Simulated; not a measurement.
## 3-layer puckered GeS (AB) in a perpendicular field: atoms held, field 0, start network

Plane-wave DFT, LDA, built-in PAW.

A sawtooth potential applies the field, turning back in the middle of the vacuum. With the dipole correction the typed value is the field outside the slab. The induced dipole is small, so the SCF threshold is tight.

input.yaml

```yaml
crystal:
  lattice:
    - [3.9821425379, 0.0, 0.0]
    - [0.0, 3.7009343473, 0.0]
    - [0.0, 0.0, 30.8174699854]
  atoms:
    - { symbol: Ge, position: [0.0391839844, 0.0, 0.2920421438] }
    - { symbol: S, position: [0.4484486867, 0.5, 0.2978838733] }
    - { symbol: S, position: [0.9507119625, 0.0, 0.3680835698] }
    - { symbol: Ge, position: [0.5468766805, 0.5, 0.3744270243] }
    - { symbol: Ge, position: [0.058238607, 0.5, 0.457482296] }
    - { symbol: S, position: [0.456540079, 0.0, 0.4656533745] }
    - { symbol: S, position: [0.956540079, 0.5, 0.5343466255] }
    - { symbol: Ge, position: [0.558238607, 0.0, 0.542517704] }
    - { symbol: Ge, position: [0.0468766805, 0.0, 0.6255729757] }
    - { symbol: S, position: [0.4507119625, 0.5, 0.6319164302] }
    - { symbol: S, position: [0.9484486867, 0.0, 0.7021161267] }
    - { symbol: Ge, position: [0.5391839844, 0.5, 0.7079578562] }
kpoints:
  mp_grid: { grid: [10, 12, 1] }
  band_path:
    path:
      - [0, 0, 0]
      - [0.5, 0, 0]
      - [0.5, 0.5, 0]
      - [0, 0, 0]
      - [0, 0.5, 0]
      - [0.5, 0.5, 0]
    npoints: 16
hamiltonian:
  xc: lda
scf:
  occupations: { method: fermi_dirac, width: 0.02585 }
  convergence: { dr2_threshold: 1.0e-10 }
efield:
  axis: 3
  dipole_correction: true
  ramp_position: 0.97
  ramp_width: 0.06
  amplitude: 0
output:
  dos: { projected: true, e_range: [-6, 5] }
  bader: true
  write_potential: true
  write_density: true
  volumetric_format: npy
  elf: true
```

Command:

```bash
> dft run input.yaml --threads 4 --pin off --max-ram 6144MiB --backend cpu --events-out ev --progress --plain --runs-dir out
```

Q: Predict the electron's electrostatic potential energy less the Fermi level against z.

The 120 valence electrons fill 60 bands exactly, which allows a gap.

ELF in the ca plane at fractional y = 0.000, with atoms of Ge and S within 0.2 Å of it. It is the smooth field of the valence electrons, not physical close to the nuclei.

Valence density in the ca plane at fractional y = 0.000, with atoms of Ge and S within 0.2 Å of it.

Numbers from this step:

| Item | Value |
| --- | --- |
| dipole along the normal | -3.58e-7 e·Å |
| gap along the path | 0.8544 eV |
| smallest direct gap along the path | 1.113 eV |
| ionisation energy, upper face | 4.832 eV |
| electron affinity, upper face | 3.977 eV |
| gap, the smaller of path and mesh | 0.8544 eV |

Running mean over a fixed 2.7 Å (it still follows the layers) of the planar mean; the ramp of the sawtooth is left out. Electron's electrostatic potential energy less the Fermi level against z:

z (Å), electron's electrostatic potential energy less the Fermi level (eV) and a bar from the least value:
```
        4       4.43 ##############################
        5       4.43 ##############################
        6       4.38 ##############################
        7       3.58 ############################
        8      -1.33 #############
        9      -4.09 #####
       10      -6.00 
       11      -5.00 ###
       12      -4.07 ######
       13      -3.67 #######
       14      -4.15 #####
       15      -5.63 #
       16      -5.24 ##
       17      -4.07 ######
       18      -3.67 #######
       19      -4.14 #####
       20      -5.45 ##
       21      -5.66 #
       22      -3.90 ######
       23      -0.30 ################
       24       3.93 #############################
       25       4.40 ##############################
       26       4.43 ##############################
       27       4.43 ##############################
```

The density of states has structure finer than the step of the table below, so its rows give means over 0.25 eV, whole bins alone (the curve runs from -6 to 2.24 eV). Peaks (eV: height): -4.540: 9.44, -3.160: 8.64, -2.770: 10.9, -1.640: 9.14, -1.450: 10.2, -1.150: 9.87, 1.660: 9.50.

The density of states by energy, zero at the Fermi level of the run, which the smearing sets inside the gap; means over each step:

```
energy (eV)  density of states (states/eV a cell)
      -5.75                                  5.33
      -5.50                                  4.64
      -5.25                                  4.42
      -5.00                                  6.02
      -4.75                                  5.99
      -4.50                                  8.61
      -4.25                                  7.14
      -4.00                                  7.35
      -3.75                                  6.86
      -3.50                                  6.82
      -3.25                                  8.11
      -3.00                                  7.58
      -2.75                                  10.5
      -2.50                                  7.12
      -2.25                                  4.34
      -2.00                                  5.54
      -1.75                                  6.69
      -1.50                                  8.51
      -1.25                                  8.43
      -1.00                                  6.88
      -0.75                                  3.59
      -0.50                                 0.369
      -0.25                                     0
       0.00                                     0
       0.25                                     0
       0.50                                 0.525
       0.75                                 0.904
       1.00                                  3.33
       1.25                                  5.16
       1.50                                  6.65
       1.75                                  6.69
       2.00                                  6.78
```

Projected DOS per atom over height of the atomic layer and energy from the Fermi level. Layers: GeS GeS GeS GeS GeS GeS from below.

Ten even steps from '0' (0.000 states/eV) to '9' (0.859 states/eV), each cell a mean:
```
866668
665566
455554
222222
000000
000000
000000
000000
655556
877778
667766
445544
655556
999999
777777
666666
766667
776677
675576
555555
345543
344443
```
Columns: height of the atomic layer (Å) from 9.09 to 21.7 (not evenly spaced); rows upwards: energy from the Fermi level (eV) from -5.96 to 2.23.

Electronic bands along the path, in eV, zero at the Fermi level of the run, which the smearing sets inside the gap:

```
  point  band 57  band 58  band 59  band 60  band 61  band 62  band 63  band 64
      Γ    -2.32    -1.01    -0.79    -0.66     0.45     1.62     2.08     2.09
halfway    -1.26    -1.15    -0.86    -0.75     0.98     1.19     1.66     1.98
      X    -0.99    -0.99    -0.77    -0.77     1.08     1.08     1.50     1.50
halfway    -2.00    -2.00    -1.49    -1.49     1.88     1.88     2.72     2.72
      S    -2.31    -2.31    -2.22    -2.22     2.56     2.56     2.61     2.61
halfway    -1.84    -1.19    -0.91    -0.89     1.06     1.42     1.69     2.05
      Γ    -2.32    -1.01    -0.79    -0.66     0.45     1.62     2.08     2.09
halfway    -1.40    -1.31    -1.10    -1.07     0.90     1.49     1.74     1.76
      Y    -1.37    -1.37    -1.21    -1.21     1.06     1.06     1.18     1.18
halfway    -2.14    -2.14    -1.78    -1.78     1.79     1.79     2.52     2.52
      S    -2.31    -2.31    -2.22    -2.22     2.56     2.56     2.61     2.61
```

Electrostatic potential energy in the ca plane at fractional y = 0.000, with atoms of Ge and S within 0.2 Å of it. With pseudopotentials it is smooth inside the atoms' cores, unlike the true potential.

Ten even steps from '0' (-37 eV) to '9' (7 eV), each cell a mean:
```
99999999999999999998410157501116999999999999
99999999999999999999854678720038999999999887
99999999999999999999998899976689999988898732
99999999999999999999999999999999999632478410
99999999999999999999999999999999997201057400
99999999999999999999999999999999997112058621
99999999999999999999887889999999998410278876
99999999999999999998643478988899999876799999
99999999999999999997300047852368999999999999
99999999999999999997200037600027999999999999
```
Columns run along c (16.0 Å, from fractional 0.04 to 0.55 of the cell; values clipped at the 3rd and 97th percentile), rows up along a (4.0 Å). Atoms in or near the plane, at fractional coordinates: Ge at (0.29, 0.04), S at (0.37, 0.95), S at (0.47, 0.46), Ge at (0.54, 0.56).

Ten even steps from '0' (0.00) to '9' (0.89), each cell a mean:
```
00000000000000026898631246970289610000000011
00000000000000013689765435886788300233211122
00000000000000000135554312588874104788753232
00000000000000000000111000245531038999985310
00000000000000000000000000011100059952797410
00000000000000000000011100000000059820697432
00000000000000000012222211123320037876885345
00000000000000001355443322478874014788862123
00000000000000013687510134899998301245420000
00000000000000026897501036983599600011000000
```
Columns run along c (16.0 Å, from fractional 0.04 to 0.55 of the cell), rows up along a (4.0 Å). Atoms in or near the plane, at fractional coordinates: Ge at (0.29, 0.04), S at (0.37, 0.95), S at (0.47, 0.46), Ge at (0.54, 0.56).

Values in e/Å³, 6 rows by 16 columns, each cell a mean:
```
 0  0  0  0  0  0  0  1  3  1  1  1  0  0  0  0
 0  0  0  0  0  0  0  0  0  0  1  0  0  0  0  2
 0  0  0  0  0  0  0  0  0  0  0  0  0  1  1 14
 0  0  0  0  0  0  0  0  0  0  0  0  0  1  1  1
 0  0  0  0  0  0  0  1  1  0  0  0  0  1  0  0
 0  0  0  0  0  0  0  5 16  1  1  0  0  0  0  0
```
Columns run along c (16.0 Å, from fractional 0.04 to 0.55 of the cell), rows up along a (4.0 Å). Atoms in or near the plane, at fractional coordinates: Ge at (0.29, 0.04), S at (0.37, 0.95), S at (0.47, 0.46), Ge at (0.54, 0.56).

The run (SCF, bands and DOS, LDA, GeS, 12 atoms, k-mesh 10×12×1, cutoff 420 eV) took 65 s on 4 threads of Intel Xeon Platinum 8559C (Emerald Rapids), shared host.

[Logs are printed without paths, hosts, clocks, repeated set-up lines and the standing remarks that a program may print on its own settings, such as how far it seeks lower states.]

[Hosts, paths, dates, database ids (printed as entryN), source tags and the programs' standing remarks are cut or masked in the printed files.]

[Maps of the electrostatic potential energy from the program leave out the sawtooth potential of an applied field or a dipole correction, so their vacuum need not be flat; planar profiles and work functions include it.]
